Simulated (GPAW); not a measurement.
# Pd L₃-edge XANES of Pd (Palladium, Fm-3m)

Aim: the dependence of the Pd L₃ near-edge features of Pd (Palladium, Fm-3m) on volume.

Program: GPAW 26.7.0. Level of theory: X-ray absorption from dipole matrix elements to empty bands, plane-wave PAW PBE. Results are calculated unless marked as measured.

### Step 1. Starting point

It takes space group Fm-3m (No. 225, cubic). Conventional cell: a = 3.893 Å, b = 3.893 Å, c = 3.893 Å, α = 90.00°, β = 90.00°, γ = 90.00°. Nearest to Pd lie 12 Pd at 2.75 Å.

### Step 2. Ground state of the crystal

A plain self-consistent run shows whether there is a gap, which decides the set-up of the core-hole run.

Contents of scf.py:

```python
import numpy as np
from ase import Atoms
from ase.parallel import parprint, paropen
from gpaw import GPAW, PW, FermiDirac, Mixer, MixerDif, setup_paths
from gpaw.test import gen
setup_paths.insert(0, '.')
gen('Pd', name='nch2p', xcname='PBE', corehole=(2, 1, 0), write_xml=True)
from gpaw.mpi import world
world.barrier()

atoms = Atoms('Pd',
    cell=[[0, 1.9465, 1.9465],
     [1.9465, 0, 1.9465],
     [1.9465, 1.9465, 0]],
    scaled_positions=[[0, 0, 0]],
    pbc=True)
atoms.calc = calc = GPAW(legacy_gpaw=True, mode=PW(430, force_complex_dtype=True), xc='PBE', setups={0: 'nch2p'},
    kpts={'size': (11, 11, 11), 'gamma': True}, occupations=FermiDirac(0.05),
    charge=0, mixer=Mixer(0.1, 5, 50), maxiter=150,
    convergence={'density': 0.0001, 'eigenstates': 1e-6}, txt='scf.txt')
energy = atoms.get_potential_energy() + calc.get_reference_energy()
ef = calc.get_fermi_level()
out = dict(energy=energy, fermi=ef, forces=atoms.get_forces().tolist())
parprint(f'all-electron energy {energy:.4f} eV, Fermi level {ef:.4f} eV')
ev = np.array([[calc.get_eigenvalues(k, s) for k in range(len(calc.get_ibz_k_points()))] for s in range(calc.get_number_of_spins())])
out['homo'], out['lumo'], out['counts'] = ev[ev < ef].max(), ev[ev > ef].min(), sorted(set((ev < ef).sum((0, 2)).tolist()))
out['filled'] = (ev[:, 0] < ef).sum(1).tolist()
import json
with paropen('out.json', 'w') as f:
    json.dump(out, f)
```

The run is started by

```console
> OMP_NUM_THREADS=1 mpirun -n 4 gpaw python scf.py
```

Numbers of over 12 decimals in the logs are rounded to 6 here.

The log of the run:

```text
Input parameters:
  convergence: {density: 0.0001,
                eigenstates: 1e-06}
  kpts: {gamma: True,
         size: (11, 11, 11)}
  maxiter: 150
  mixer: {backend: pulay,
          beta: 0.1,
          method: separate,
          nmaxold: 5,
          weight: 50}
  mode: {ecut: 430.0,
         force_complex_dtype: True,
         name: pw}
  occupations: {fixmagmom: False,
                name: fermi-dirac,
                width: 0.05}
  setups: {0: nch2p}
  xc: PBE

Initialize ...

[... PAW data sets ...]

Reference energy: -137227.491978  # eV

Spin-paired calculation

[... convergence settings ...]
Symmetries present (total): 48
  [... symmetry matrices ...]

1331 k-points: 11 x 11 x 11 Monkhorst-Pack grid
56 k-points in the irreducible part of the Brillouin zone
       k-points in crystal coordinates                weights
   0:     0.00000000    0.00000000    0.00000000          1/1331
   1:     0.09090909    0.09090909    0.00000000          6/1331
   2:     0.09090909    0.09090909    0.09090909          8/1331
   3:     0.18181818    0.09090909    0.09090909         12/1331
   4:     0.18181818    0.18181818    0.00000000          6/1331
   5:     0.18181818    0.18181818    0.09090909         24/1331
   6:     0.18181818    0.18181818    0.18181818          8/1331
   7:     0.27272727    0.18181818    0.09090909         24/1331
   8:     0.27272727    0.18181818    0.18181818         24/1331
   9:     0.27272727    0.27272727    0.00000000          6/1331
          ...
  55:     0.45454545    0.45454545    0.45454545          8/1331

Wave functions: Plane wave expansion
  Cutoff energy: 430.000 eV
  Number of coefficients (min, max): 288, 307
  Pulay-stress correction: 0.000000 eV/Ang^3 (de/decut=0.000000)
  Using FFTW library
  Wavefunction extrapolation:
    Improved wavefunction reuse through dual PAW basis

Occupation numbers: Fermi-Dirac:
  width: 0.0500  # eV

Eigensolver
   Davidson(niter=2)

Densities:
  Coarse grid: 14*14*14 grid
  Fine grid: 28*28*28 grid
  Total Charge: 0.000000

Density mixing:
  Method: separate
  Backend: pulay
  Linear mixing parameter: 0.1
  old densities: 5
  Width of damping distribution: 1.1
  Damping of long wavelength oscillations: 50

[... Hamiltonian set-up ...]
Number of atoms: 1
Number of atomic orbitals: 12
Number of bands in calculation: 12
Number of valence electrons: 16
Bands to converge: occupied

... initialized

Initializing position-dependent things.

Density initialized from atomic densities
Creating initial wave functions:
  12 bands from LCAO basis set

       Pd

Atomic positions and initial magnetic moments

Positions:
   0 Pd     0.000000    0.000000    0.000000    ( 0.0000,  0.0000,  0.0000)

Unit cell:
           periodic     x           y           z      points  spacing
  1. axis:    yes    0.000000    1.946500    1.946500    14     0.1605
  2. axis:    yes    1.946500    0.000000    1.946500    14     0.1605
  3. axis:    yes    1.946500    1.946500    0.000000    14     0.1605

  Lengths:   2.752767   2.752767   2.752767
  Angles:   60.000000  60.000000  60.000000

Effective grid spacing dv^(1/3) = 0.1752

iter:   1    -4.803451
iter:   2    -4.374795   -1.57  -1.23
iter:   3    -3.877773   -0.95  -1.33
iter:   4    -3.979137   -2.02  -2.05
iter:   5    -3.832440   -1.86  -1.79
iter:   6    -3.832239   -3.63  -2.55
iter:   7    -3.832327c  -4.40  -3.45
iter:   8    -3.832239c  -5.12  -3.55
iter:   9    -3.832223c  -5.20  -3.61
iter:  10    -3.832222c  -6.77c -4.00c

Converged after 10 iterations.

Dipole moment: (-0.000000, 0.000000, -0.000000) |e|*Ang

Energy contributions relative to reference atoms: (reference = -137227.491978)

Kinetic:         -1.419681
Potential:       -2.944465
External:        +0.000000
XC:              +0.674091
Entropy (-ST):   -0.020812
Local:           -0.131760
SIC:             +0.000000
--------------------------
Free energy:     -3.842628
Extrapolated:    -3.832222

Showing only first 2 kpts
 Kpt  Band  Eigenvalues  Occupancy
  0     6      6.66990    2.00000
  0     7      8.27743    2.00000
  0     8      8.27743    2.00000
  0     9     31.99039    0.00000

  1     6      6.85146    2.00000
  1     7      8.05702    2.00000
  1     8      8.36300    2.00000
  1     9     27.37417    0.00000

Fermi level: 9.53242

No gap
No difference between direct/indirect transitions

Forces in eV/Ang:
  0 Pd    0.00000    0.00000    0.00000
Scalar-relativistic atomic PBE calculation for Pd (Palladium, Z=46)
Core hole in 2p state (2p occupation: 6.0)
600 radial gridpoints.
|------------------------------------------------|
|------------------------------------------------|
[... the atom generator's iteration count ...]

Energy contributions:
-------------------------
Kinetic:    +5225.714891
XC:          -143.876426
Potential: -10124.855821
-------------------------
Total:      -5043.017355

state      eigenvalue         ekin         rmax
-----------------------------------------------
1s^2.0 :  -886.837703  1125.851285        0.021
2s^2.0 :  -129.533640   231.262926        0.117
2p^6.0 :  -116.255511   221.175846        0.093
3s^2.0 :   -23.352148    63.652092        0.342
3p^6.0 :   -18.967448    59.060229        0.335
3d^10.0:   -11.962821    53.046833        0.282
4s^2.0 :    -3.131758    15.598090        0.852
4p^6.0 :    -1.881885    12.814669        0.910
4d^10.0:    -0.148717     6.421331        1.099
5p^0.0 :    -0.011539     0.290517        4.510
5s^0.0 :    -0.121842     1.125676        2.686
-----------------------------------------------
(units: Bohr and Hartree)

Generating PAW setup
Kinetic energy of the core from tauc = 5205.084456824722
Cutoffs:
rc(s)=2.320
rc(p)=2.570
rc(d)=2.320
rc(vbar)=2.300
rc(comp)=2.250
rc(nct)=2.570

Kinetic energy of the core states: 5084.613568
Charge: 0.0
Core electrons: 30.0
Valence electrons: 16.0
Pseudo-core charge: 0.074806
Shape function alpha=1.975
Pseudo-electron charge 5.656638
state    eigenvalue         norm
--------------------------------
5s(0) :    -0.121842     1.010656
*s    :     0.878158
4p(6) :    -1.881885     0.105728
5p(0) :    -0.011539     0.999334
4d(10):    -0.148717     0.494747
*d    :     0.851283
--------------------------------

Diagonalizing with gridspacing h=0.050

state   all-electron     PAW
-------------------------------
5s:      -0.121842    -0.122017
4p:      -1.881885    -1.882304
4d:      -0.148717    -0.149467
*f:                    0.071808
-------------------------------
all-electron energy -137231.3242 eV, Fermi level 9.5324 eV
```

The job ended after 7.7 s (4 MPI ranks of Arm Neoverse V1, shared host; peak memory 0.15 GiB).

The mesh shows no gap, so the system is treated as a metal and the core electron is put at the Fermi level (neutral cell).

### Step 3. Supercell without a hole, the energy reference

The photon energy needs a difference of total energies, so the cell and mesh of the coming hole run are first run without a hole.

scf.py, as its differences from that of step 2:

```diff
@@ -10,10 +10,17 @@
 
-atoms = Atoms('Pd',
-    cell=[[0, 1.9465, 1.9465],
-     [1.9465, 0, 1.9465],
-     [1.9465, 1.9465, 0]],
-    scaled_positions=[[0, 0, 0]],
+atoms = Atoms('Pd8',
+    cell=[[0, 3.893, 3.893],
+     [3.893, 0, 3.893],
+     [3.893, 3.893, 0]],
+    scaled_positions=[[0, 0, 0],
+     [0, 0, 0.5],
+     [0, 0.5, 0],
+     [0.5, 0, 0],
+     [0, 0.5, 0.5],
+     [0.5, 0, 0.5],
+     [0.5, 0.5, 0],
+     [0.5, 0.5, 0.5]],
     pbc=True)
 atoms.calc = calc = GPAW(legacy_gpaw=True, mode=PW(430, force_complex_dtype=True), xc='PBE', setups={0: 'nch2p'},
-    kpts={'size': (11, 11, 11), 'gamma': True}, occupations=FermiDirac(0.05),
+    kpts={'size': (5, 5, 5), 'gamma': True}, occupations=FermiDirac(0.1),
     charge=0, mixer=Mixer(0.1, 5, 50), maxiter=150,
```

The log of the run:

```text
Input parameters:
  convergence: {density: 0.0001,
                eigenstates: 1e-06}
  kpts: {gamma: True,
         size: (5, 5, 5)}
  maxiter: 150
  mixer: {backend: pulay,
          beta: 0.1,
          method: separate,
          nmaxold: 5,
          weight: 50}
  mode: {ecut: 430.0,
         force_complex_dtype: True,
         name: pw}
  occupations: {fixmagmom: False,
                name: fermi-dirac,
[...]
*s    :     0.878158
4p(6) :    -1.881885     0.105728
5p(0) :    -0.011539     0.999334
4d(10):    -0.148717     0.494747
*d    :     0.851283
--------------------------------

Diagonalizing with gridspacing h=0.050

state   all-electron     PAW
-------------------------------
5s:      -0.121842    -0.122017
4p:      -1.881885    -1.882304
4d:      -0.148717    -0.149467
*f:                    0.071808
-------------------------------
all-electron energy -1097850.8358 eV, Fermi level 9.5510 eV
[key lines of the parts left out:]
Converged after 17 iterations.
Dipole moment: (-0.000000, -0.000000, -0.000000) |e|*Ang
Free energy:    -31.128406
Fermi level: 9.55097
```

Wall time 33 s (4 MPI ranks); peak memory 0.21 GiB.

Reference energy: -1097850.836 eV with the cores included.

[end of part 1 of 3]

[Banner, clock and machine lines of the logs are left out without a mark of their own.]

[Logs are printed without paths, hosts, clocks, repeated set-up lines and the standing remarks that a program may print on its own settings, such as how far it seeks lower states.]

[Hosts, paths, dates, database ids (printed as entryN), source tags and the programs' standing remarks are cut or masked in the printed files.]

[Lists of maxima count a maximum above −3 eV only where it reaches 4 % of the highest in the window and stands out from its surroundings by 2 % of it (1.5 % where it reaches 55 %); shoulders and weaker maxima are passed over, and of the rest the first, up to two pre-edge ones and the few strongest are named.]
